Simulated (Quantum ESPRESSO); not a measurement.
# Strain and the band edges of GeCl2 (invented, CdI2 type)

What does a small strain do to the gap and valleys of GeCl2 (invented, CdI2 type)? The cell was relaxed beforehand at this level; its volume lies 15.0 % over that of the starting entry.

Method: DFT PBEsol, scalar-relativistic, plane waves, GBRV ultrasoft pseudopotentials, in Quantum ESPRESSO 7.5.

Most raw output is cut from this account.

## 1. The starting structure

Symmetry: P-3m1, No. 164, trigonal system. The conventional cell has a = 3.851 Å, b = 3.851 Å, c = 6.237 Å, α = 90.00°, β = 90.00°, γ = 120.00°. Nearest to Ge lie 6 Cl at 2.66 Å. Nearest to Cl lie 3 Ge at 2.66 Å. Farther neighbours and most contacts between anions are not listed.

## 2. Ground state

The self-consistent density of the unstrained cell, on which its band runs build.

scf.in reads:

```
&CONTROL
  calculation = 'scf'
  prefix      = 'x'
  outdir      = './tmp'
  pseudo_dir  = './pseudo'
  tprnfor     = .true.
  tstress     = .true.
/
&SYSTEM
  ibrav       = 0
  nat         = 3
  ntyp        = 2
  ecutwfc     = 45.0
  ecutrho     = 270.0
  occupations = 'fixed'
  nbnd        = 16
/
&ELECTRONS
  conv_thr         = 1.0d-12
  mixing_beta      = 0.7
  electron_maxstep = 100
/
ATOMIC_SPECIES
 Ge     72.6300  Ge.upf
 Cl     35.4500  Cl.upf
CELL_PARAMETERS angstrom
     3.851353676    0.000000000    0.000000000
    -1.925676838    3.335370122    0.000000000
     0.000000000    0.000000000    6.236632778
ATOMIC_POSITIONS crystal
 Ge     0.000000000   0.000000000   0.000000000
 Cl     0.333333333   0.666666667   0.235286238
 Cl     0.666666667   0.333333333   0.764713762
K_POINTS automatic
 9 9 4 0 0 0
```

Started as:

```
OMP_NUM_THREADS=1 mpirun -n 4 pw.x -nk 4 -in scf.in > scf.out
```

Wall time 13 s (4 MPI ranks of Arm Neoverse V1, shared host); peak memory 0.1 GiB.

This step gave:

* free energy: -3806.3777 eV
* energy per atom: -1268.7926 eV
* volume per atom: 26.70 Å³
* pressure: -0.04133 GPa
* gap on the ground-state mesh: 2.342 eV

At this level the gap is 2.34 eV on the k-mesh of the self-consistent run, which can miss the band edges.

## 3. Effective masses

Central differences along 13 directions give the curvature at each extremum. Two step lengths are used, which the caption names.

bands.in reads:

```
&CONTROL
  verbosity = 'high'
  calculation = 'bands'
  prefix      = 'x'
  outdir      = './tmp'
  pseudo_dir  = './pseudo'
/
&SYSTEM
  nbnd = 23
  ibrav       = 0
  nat         = 3
  ntyp        = 2
  ecutwfc     = 45.0
  ecutrho     = 270.0
  occupations = 'fixed'
/
&ELECTRONS
  diago_full_acc = .true.
  diago_thr_init = 1.0d-9
  conv_thr         = 1.0d-12
  mixing_beta      = 0.7
  electron_maxstep = 100
/
ATOMIC_SPECIES
 Ge     72.6300  Ge.upf
 Cl     35.4500  Cl.upf
CELL_PARAMETERS angstrom
     3.851353676    0.000000000    0.000000000
    -1.925676838    3.335370122    0.000000000
     0.000000000    0.000000000    6.236632778
ATOMIC_POSITIONS crystal
 Ge     0.000000000   0.000000000   0.000000000
 Cl     0.333333333   0.666666667   0.235286238
 Cl     0.666666667   0.333333333   0.764713762
K_POINTS crystal
 159
   0.000000000  0.000000000 -0.500000000 1
   0.024518479 -0.012259240 -0.500000000 1
   0.000000000  0.021233626 -0.500000000 1
   0.000000000  0.000000000 -0.460296363 1
   0.017337183  0.006345849 -0.500000000 1
   0.017337183 -0.023683032 -0.500000000 1
   0.017337183 -0.008668591 -0.471925289 1
   0.017337183 -0.008668591 -0.528074711 1
      [... 151 more points cut here ...]
```

Started as:

```
OMP_NUM_THREADS=1 mpirun -n 4 pw.x -nk 4 -in bands.in > bands.out
```

Wall time 30 s (4 MPI ranks); peak memory 0.09 GiB; 2 min of CPU time.

Numbers from this step:

```
gap                             : 2.342 eV
least direct gap at the extrema : 2.724 eV
```

Principal masses from central differences at 0.008 and 0.03 1/Å; none where several bands meet, where no mass tensor could be fitted or where the gap at the point is too small for a parabola; 0.04 and 0.08 1/Å away from Γ, extrapolated to zero step, since the plane-wave count jumps with k; further search points (duplicates, points on the flank of a listed extremum, points without a mass tensor) are left out. Band extrema:

| band | point | k1 | k2 | k3 | valleys in the zone | degeneracy | E - E_VBM (eV) | direct gap there (eV) | m1 (m_e) | m2 (m_e) | m3 (m_e) | DOS mass of one valley (m_e) | conductivity mass (m_e) | non-parabolicity (1/eV) |
| --- | --- | --- | --- | --- | --- | --- | --- | --- | --- | --- | --- | --- | --- | --- |
| conduction | A | 0 | 0 | 0.5 | 1 | 1 | 2.342 | 2.724 | 0.345 | 0.345 | 2.62 | 0.678 | 0.486 | - |
| valence | H | 0.3333 | 0.3333 | 0.5 | 2 | 1 | 0 | 4.261 | 1.22 | 1.22 | 1.63 | 1.34 | 1.33 | - |

The refined gap is 2.342 eV, within a few meV of the value on the ground-state mesh.

## 4. Ground state of the strained cell: uniform, +1 %

Uniform scaling of the cell gives the volume potentials and the stiffness against it.

The cell differs from the one that the last finished run ended in (a 3.851 → 3.890 Å, b 3.851 → 3.890 Å, c 6.237 → 6.299 Å).

relax.in reads:

```
&CONTROL
  calculation   = 'relax'
  prefix        = 'x'
  outdir        = './tmp'
  pseudo_dir    = './pseudo'
  tprnfor       = .true.
  tstress       = .true.
  forc_conv_thr = 1.5d-04
  etot_conv_thr = 1.0d-06
  nstep         = 40
/
&SYSTEM
  ibrav       = 0
  nat         = 3
  ntyp        = 2
  ecutwfc     = 45.0
  ecutrho     = 270.0
  occupations = 'fixed'
  nbnd        = 16
/
&ELECTRONS
  conv_thr         = 1.0d-10
  mixing_beta      = 0.7
  electron_maxstep = 100
/
&IONS
/
ATOMIC_SPECIES
 Ge     72.6300  Ge.upf
 Cl     35.4500  Cl.upf
CELL_PARAMETERS angstrom
     3.889867213    0.000000000    0.000000000
    -1.944933606    3.368723823    0.000000000
     0.000000000    0.000000000    6.298999106
ATOMIC_POSITIONS crystal
 Ge     0.000000000   0.000000000   0.000000000
 Cl     0.333333333   0.666666667   0.235286238
 Cl     0.666666667   0.333333333   0.764713762
K_POINTS automatic
 6 6 4 0 0 0
```

Started as:

```
OMP_NUM_THREADS=1 mpirun -n 4 pw.x -nk 4 -in relax.in > relax.out
```

Wall time 40 s (4 MPI ranks); peak memory 0.15 GiB; 2.7 min of CPU time.

Relaxation path:

| step | energy less that of the first step (eV) | largest force (eV/Å) |
| --- | --- | --- |
| 1 | 0.0000 | 0.1697 |
| 2 | -0.0011 | 0.1530 |
| 3 | -0.0022 | 0.1346 |
| 4 | -0.0036 | 0.1069 |
| 5 | -0.0051 | 0.0650 |
| 6 | -0.0060 | 0.0017 |
| 7 | -0.0060 | 0.0001 |

The atoms that moved most (Å):

| atom | dx | dy | dz | length |
| --- | --- | --- | --- | --- |
| Cl2 | 0.000 | 0.000 | -0.035 | 0.035 |
| Cl3 | 0.000 | 0.000 | 0.035 | 0.035 |

The relaxed structure:

```xyz
3
Lattice="3.8899 0.0000 0.0000 -1.9449 3.3687 0.0000 0.0000 0.0000 6.2990" Properties=species:S:1:pos:R:3 pbc="T T T"
Ge    0.0000    0.0000    0.0000
Cl    0.0000    2.2458    1.4470
Cl    1.9449    1.1229    4.8520
```

The relaxation ends 2.0 meV an atom lower, with a largest force of 6.3e-5 eV/Å.

## 5. Strained cell: uniform, +1 %

The levels at the band extrema in this cell.

bands.in reads:

```
&CONTROL
  verbosity = 'high'
  calculation   = 'bands'
  prefix        = 'x'
  outdir        = './tmp'
  pseudo_dir    = './pseudo'
/
&SYSTEM
  nbnd = 20
  ibrav       = 0
  nat         = 3
  ntyp        = 2
  ecutwfc     = 45.0
  ecutrho     = 270.0
  occupations = 'fixed'
/
&ELECTRONS
  diago_full_acc = .true.
  diago_thr_init = 1.0d-9
  conv_thr         = 1.0d-10
  mixing_beta      = 0.7
  electron_maxstep = 100
/
ATOMIC_SPECIES
 Ge     72.6300  Ge.upf
 Cl     35.4500  Cl.upf
CELL_PARAMETERS angstrom
     3.889867213    0.000000000    0.000000000
    -1.944933606    3.368723823    0.000000000
     0.000000000    0.000000000    6.298999106
ATOMIC_POSITIONS crystal
 Ge     0.000000000   0.000000000   0.000000000
 Cl     0.333333333   0.666666667   0.229719563
 Cl     0.666666667   0.333333333   0.770280437
K_POINTS crystal
 2
   0.000000000  0.000000000  0.500000000 1
   0.333333333  0.333333333  0.500000000 1
```

Started as:

```
OMP_NUM_THREADS=1 mpirun -n 4 pw.x -nk 4 -in bands.in > bands.out
```

Wall time 1.7 s (4 MPI ranks); peak memory 0.15 GiB; 6.4 s of CPU time.

From the highest filled level of the list; bands 1 to 14 are filled. Levels at the listed points:

| k1 | k2 | k3 | band 12 (eV) | band 13 (eV) | band 14 (eV) | band 15 (eV) | band 16 (eV) | band 17 (eV) |
| --- | --- | --- | --- | --- | --- | --- | --- | --- |
| 0 | 0 | 0.5 | -1.974 | -1.974 | -0.4882 | 2.289 | 3.818 | 3.818 |
| 0.3333 | 0.3333 | 0.5 | -1.849 | -1.849 | 0 | 4.352 | 4.352 | 4.895 |

## 6. Ground state of the strained cell: uniform, -1 %

The same strain reversed: the difference of the two runs gives the linear term.

The cell differs from the one that the last finished run ended in (a 3.890 → 3.813 Å, b 3.890 → 3.813 Å, c 6.299 → 6.174 Å).

relax.in: that of step 4 with these lines changed.

```diff
@@ -31,5 +31,5 @@
 CELL_PARAMETERS angstrom
-     3.889867213    0.000000000    0.000000000
-    -1.944933606    3.368723823    0.000000000
-     0.000000000    0.000000000    6.298999106
+     3.812840139    0.000000000    0.000000000
+    -1.906420070    3.302016421    0.000000000
+     0.000000000    0.000000000    6.174266450
 ATOMIC_POSITIONS crystal
```

Started as:

```
OMP_NUM_THREADS=1 mpirun -n 4 pw.x -nk 4 -in relax.in > relax.out
```

It took 38 s on 4 MPI ranks; peak memory 0.15 GiB.

Relaxation path:

| step | energy less that of the first step (eV) | largest force (eV/Å) |
| --- | --- | --- |
| 1 | 0.0000 | 0.1867 |
| 2 | -0.0014 | 0.1657 |
| 3 | -0.0027 | 0.1429 |
| 4 | -0.0043 | 0.1088 |
| 5 | -0.0058 | 0.0578 |
| 6 | -0.0065 | 0.0006 |
| 7 | -0.0065 | 0.0000 |

The atoms that moved most (Å):

| atom | dx | dy | dz | length |
| --- | --- | --- | --- | --- |
| Cl2 | 0.000 | 0.000 | 0.035 | 0.035 |
| Cl3 | 0.000 | 0.000 | -0.035 | 0.035 |

The relaxed structure:

```xyz
3
Lattice="3.8128 0.0000 0.0000 -1.9064 3.3020 0.0000 0.0000 0.0000 6.1743" Properties=species:S:1:pos:R:3 pbc="T T T"
Ge    0.0000    0.0000    0.0000
Cl    0.0000    2.2013    1.4875
Cl    1.9064    1.1007    4.6867
```

The relaxation ends 2.2 meV an atom lower, with a largest force of 1.4e-5 eV/Å.

## 7. Strained cell: uniform, -1 %

bands.in: that of step 5 with these lines changed.

```diff
@@ -27,9 +27,9 @@
 CELL_PARAMETERS angstrom
-     3.889867213    0.000000000    0.000000000
-    -1.944933606    3.368723823    0.000000000
-     0.000000000    0.000000000    6.298999106
+     3.812840139    0.000000000    0.000000000
+    -1.906420070    3.302016421    0.000000000
+     0.000000000    0.000000000    6.174266450
 ATOMIC_POSITIONS crystal
  Ge     0.000000000   0.000000000   0.000000000
- Cl     0.333333333   0.666666667   0.229719563
- Cl     0.666666667   0.333333333   0.770280437
+ Cl     0.333333333   0.666666667   0.240924373
+ Cl     0.666666667   0.333333333   0.759075627
 K_POINTS crystal
```

Started as:

```
OMP_NUM_THREADS=1 mpirun -n 4 pw.x -nk 4 -in bands.in > bands.out
```

It took 1.6 s on 4 MPI ranks; peak memory 0.15 GiB; 6.3 s of CPU time.

From the highest filled level of the list; bands 1 to 14 are filled. Levels at the listed points:

| k1 | k2 | k3 | band 12 (eV) | band 13 (eV) | band 14 (eV) | band 15 (eV) | band 16 (eV) | band 17 (eV) |
| --- | --- | --- | --- | --- | --- | --- | --- | --- |
| 0 | 0 | 0.5 | -1.937 | -1.937 | -0.2681 | 2.401 | 3.92 | 3.92 |
| 0.3333 | 0.3333 | 0.5 | -1.942 | -1.942 | 0 | 4.16 | 4.16 | 4.988 |

## 8. Ground state of the strained cell: along x, +1 %

A stretch along x gives the potentials and stresses for that axis.

The cell differs from the one that the last finished run ended in (a 3.813 → 3.890 Å, b 3.813 → 3.861 Å, c 6.174 → 6.237 Å, γ 120.0 → 120.2°).

relax.in: that of step 6 with these lines changed.

```diff
@@ -31,5 +31,5 @@
 CELL_PARAMETERS angstrom
-     3.812840139    0.000000000    0.000000000
-    -1.906420070    3.302016421    0.000000000
-     0.000000000    0.000000000    6.174266450
+     3.889867213    0.000000000    0.000000000
+    -1.944933606    3.335370122    0.000000000
+     0.000000000    0.000000000    6.236632778
 ATOMIC_POSITIONS crystal
```

Started as:

```
OMP_NUM_THREADS=1 mpirun -n 4 pw.x -nk 4 -in relax.in > relax.out
```

Elapsed: 75 s, on 4 MPI ranks; peak memory 0.15 GiB; 5 min of CPU time.

The steps of the relaxation:

| step | energy less that of the first step (eV) | largest force (eV/Å) |
| --- | --- | --- |
| 1 | 0.0000 | 0.0552 |
| 2 | -0.0001 | 0.0501 |
| 3 | -0.0002 | 0.0442 |
| 4 | -0.0004 | 0.0355 |
| 5 | -0.0005 | 0.0227 |
| 6 | -0.0007 | 0.0062 |
| 7 | -0.0007 | 0.0054 |
| 8 | -0.0007 | 0.0050 |
| 9 | -0.0007 | 0.0042 |

The atoms that moved most (Å):

| atom | dx | dy | dz | length |
| --- | --- | --- | --- | --- |
| Cl2 | 0.000 | 0.006 | -0.011 | 0.012 |
| Cl3 | 0.000 | -0.006 | 0.011 | 0.012 |

The relaxed structure:

```cif
data_structure
_symmetry_space_group_name_H-M 'P 1'
_symmetry_Int_Tables_number 1
_cell_length_a 3.8899
_cell_length_b 3.8610
_cell_length_c 6.2366
_cell_angle_alpha 90.000
_cell_angle_beta 90.000
_cell_angle_gamma 120.247
_cell_volume 80.91
loop_
_atom_site_label
_atom_site_type_symbol
_atom_site_fract_x
_atom_site_fract_y
_atom_site_fract_z
_atom_site_occupancy
Ge1 Ge 0.00000 0.00000 0.00000 1
Cl2 Cl 0.33421 0.66842 0.23355 1
Cl3 Cl 0.66579 0.33158 0.76645 1
```

The relaxation ends 0.2 meV an atom lower, with a largest force of 0.0042 eV/Å.

## 9. Strained cell: along x, +1 %

bands.in: that of step 7 with these lines changed.

```diff
@@ -27,9 +27,9 @@
 CELL_PARAMETERS angstrom
-     3.812840139    0.000000000    0.000000000
-    -1.906420070    3.302016421    0.000000000
-     0.000000000    0.000000000    6.174266450
+     3.889867213    0.000000000    0.000000000
+    -1.944933606    3.335370122    0.000000000
+     0.000000000    0.000000000    6.236632778
 ATOMIC_POSITIONS crystal
  Ge     0.000000000   0.000000000   0.000000000
- Cl     0.333333333   0.666666667   0.240924373
- Cl     0.666666667   0.333333333   0.759075627
+ Cl     0.334208815   0.668417631   0.233545847
+ Cl     0.665791185   0.331582369   0.766454153
 K_POINTS crystal
```

Started as:

```
OMP_NUM_THREADS=1 mpirun -n 4 pw.x -nk 4 -in bands.in > bands.out
```

Run time: 1.7 s. Hardware: 4 MPI ranks; peak memory 0.15 GiB; 6.5 s of CPU time.

From the highest filled level of the list; bands 1 to 14 are filled. Levels at the listed points:

| k1 | k2 | k3 | band 12 (eV) | band 13 (eV) | band 14 (eV) | band 15 (eV) | band 16 (eV) | band 17 (eV) |
| --- | --- | --- | --- | --- | --- | --- | --- | --- |
| 0 | 0 | 0.5 | -1.987 | -1.96 | -0.4317 | 2.306 | 3.814 | 3.855 |
| 0.3333 | 0.3333 | 0.5 | -1.88 | -1.865 | 0 | 4.282 | 4.314 | 4.913 |

## 10. Ground state of the strained cell: along x, -1 %

The opposite sign, so that central differences cancel the even orders.

The cell differs from the one that the last finished run ended in (a 3.890 → 3.813 Å, b 3.861 → 3.842 Å, γ 120.2 → 119.8°).

relax.in: that of step 8 with these lines changed.

```diff
@@ -31,4 +31,4 @@
 CELL_PARAMETERS angstrom
-     3.889867213    0.000000000    0.000000000
-    -1.944933606    3.335370122    0.000000000
+     3.812840139    0.000000000    0.000000000
+    -1.906420070    3.335370122    0.000000000
      0.000000000    0.000000000    6.236632778
```

Started as:

```
OMP_NUM_THREADS=1 mpirun -n 4 pw.x -nk 4 -in relax.in > relax.out
```

Run time: 74 s. Hardware: 4 MPI ranks; peak memory 0.15 GiB; 4.9 min of CPU time.

Relaxation path:

| step | energy less that of the first step (eV) | largest force (eV/Å) |
| --- | --- | --- |
| 1 | 0.0000 | 0.0606 |
| 2 | -0.0001 | 0.0543 |
| 3 | -0.0003 | 0.0475 |
| 4 | -0.0005 | 0.0374 |
| 5 | -0.0006 | 0.0225 |
| 6 | -0.0007 | 0.0059 |
| 7 | -0.0007 | 0.0055 |
| 8 | -0.0007 | 0.0050 |
| 9 | -0.0008 | 0.0042 |

The atoms that moved most (Å):

| atom | dx | dy | dz | length |
| --- | --- | --- | --- | --- |
| Cl3 | 0.000 | 0.006 | -0.011 | 0.012 |
| Cl2 | 0.000 | -0.006 | 0.011 | 0.012 |

Final coordinates:

```xyz
3
Lattice="3.8128 0.0000 0.0000 -1.9064 3.3354 0.0000 0.0000 0.0000 6.2366" Properties=species:S:1:pos:R:3 pbc="T T T"
Ge    0.0000    0.0000    0.0000
Cl    0.0000    2.2177    1.4784
Cl    1.9064    1.1177    4.7582
```

The relaxation ends 0.3 meV an atom lower, with a largest force of 0.0042 eV/Å.

## 11. Strained cell: along x, -1 %

bands.in: that of step 9 with these lines changed.

```diff
@@ -27,4 +27,4 @@
 CELL_PARAMETERS angstrom
-     3.889867213    0.000000000    0.000000000
-    -1.944933606    3.335370122    0.000000000
+     3.812840139    0.000000000    0.000000000
+    -1.906420070    3.335370122    0.000000000
      0.000000000    0.000000000    6.236632778
@@ -32,4 +32,4 @@
  Ge     0.000000000   0.000000000   0.000000000
- Cl     0.334208815   0.668417631   0.233545847
- Cl     0.665791185   0.331582369   0.766454153
+ Cl     0.332445641   0.664891283   0.237050457
+ Cl     0.667554359   0.335108717   0.762949543
 K_POINTS crystal
```

Started as:

```
OMP_NUM_THREADS=1 mpirun -n 4 pw.x -nk 4 -in bands.in > bands.out
```

Elapsed: 1.7 s, on 4 MPI ranks; peak memory 0.15 GiB; 6.6 s of CPU time.

From the highest filled level of the list; bands 1 to 14 are filled. Levels at the listed points:

| k1 | k2 | k3 | band 12 (eV) | band 13 (eV) | band 14 (eV) | band 15 (eV) | band 16 (eV) | band 17 (eV) |
| --- | --- | --- | --- | --- | --- | --- | --- | --- |
| 0 | 0 | 0.5 | -1.954 | -1.924 | -0.3287 | 2.38 | 3.884 | 3.926 |
| 0.3333 | 0.3333 | 0.5 | -1.927 | -1.913 | 0 | 4.203 | 4.239 | 4.976 |

## 12. Ground state of the strained cell: along z, +1 %

A stretch along z gives the potentials and stresses for that axis.

The cell differs from the one that the last finished run ended in (a 3.813 → 3.851 Å, b 3.842 → 3.851 Å, c 6.237 → 6.299 Å, γ 119.8 → 120.0°).

relax.in: that of step 10 with these lines changed.

```diff
@@ -31,5 +31,5 @@
 CELL_PARAMETERS angstrom
-     3.812840139    0.000000000    0.000000000
-    -1.906420070    3.335370122    0.000000000
-     0.000000000    0.000000000    6.236632778
+     3.851353676    0.000000000    0.000000000
+    -1.925676838    3.335370122    0.000000000
+     0.000000000    0.000000000    6.298999106
 ATOMIC_POSITIONS crystal
```

Started as:

```
OMP_NUM_THREADS=1 mpirun -n 4 pw.x -nk 4 -in relax.in > relax.out
```

Elapsed: 36 s, on 4 MPI ranks; peak memory 0.15 GiB; 2.4 min of CPU time.

The relaxation ends 0.3 meV an atom lower, with a largest force of 2.4e-5 eV/Å.

## 13. Strained cell: along z, +1 %

bands.in: that of step 11 with these lines changed.

```diff
@@ -27,9 +27,9 @@
 CELL_PARAMETERS angstrom
-     3.812840139    0.000000000    0.000000000
-    -1.906420070    3.335370122    0.000000000
-     0.000000000    0.000000000    6.236632778
+     3.851353676    0.000000000    0.000000000
+    -1.925676838    3.335370122    0.000000000
+     0.000000000    0.000000000    6.298999106
 ATOMIC_POSITIONS crystal
  Ge     0.000000000   0.000000000   0.000000000
- Cl     0.332445641   0.664891283   0.237050457
- Cl     0.667554359   0.335108717   0.762949543
+ Cl     0.333333333   0.666666667   0.233066942
+ Cl     0.666666667   0.333333333   0.766933058
 K_POINTS crystal
```

Started as:

```
OMP_NUM_THREADS=1 mpirun -n 4 pw.x -nk 4 -in bands.in > bands.out
```

Wall time 1.7 s (4 MPI ranks); peak memory 0.15 GiB; 6.4 s of CPU time.

From the highest filled level of the list; bands 1 to 14 are filled. Levels at the listed points:

| k1 | k2 | k3 | band 12 (eV) | band 13 (eV) | band 14 (eV) | band 15 (eV) | band 16 (eV) | band 17 (eV) |
| --- | --- | --- | --- | --- | --- | --- | --- | --- |
| 0 | 0 | 0.5 | -1.946 | -1.946 | -0.392 | 2.357 | 3.884 | 3.884 |
| 0.3333 | 0.3333 | 0.5 | -1.901 | -1.901 | 0 | 4.282 | 4.282 | 4.961 |

[end of part 1 of 2]

[Launcher and loader lines and one remark on files are left out of these logs.]

[Logs are printed without paths, hosts, clocks, repeated set-up lines and the standing remarks that a program may print on its own settings, such as how far it seeks lower states.]

[Hosts, paths, dates, database ids (printed as entryN), source tags and the programs' standing remarks are cut or masked in the printed files.]
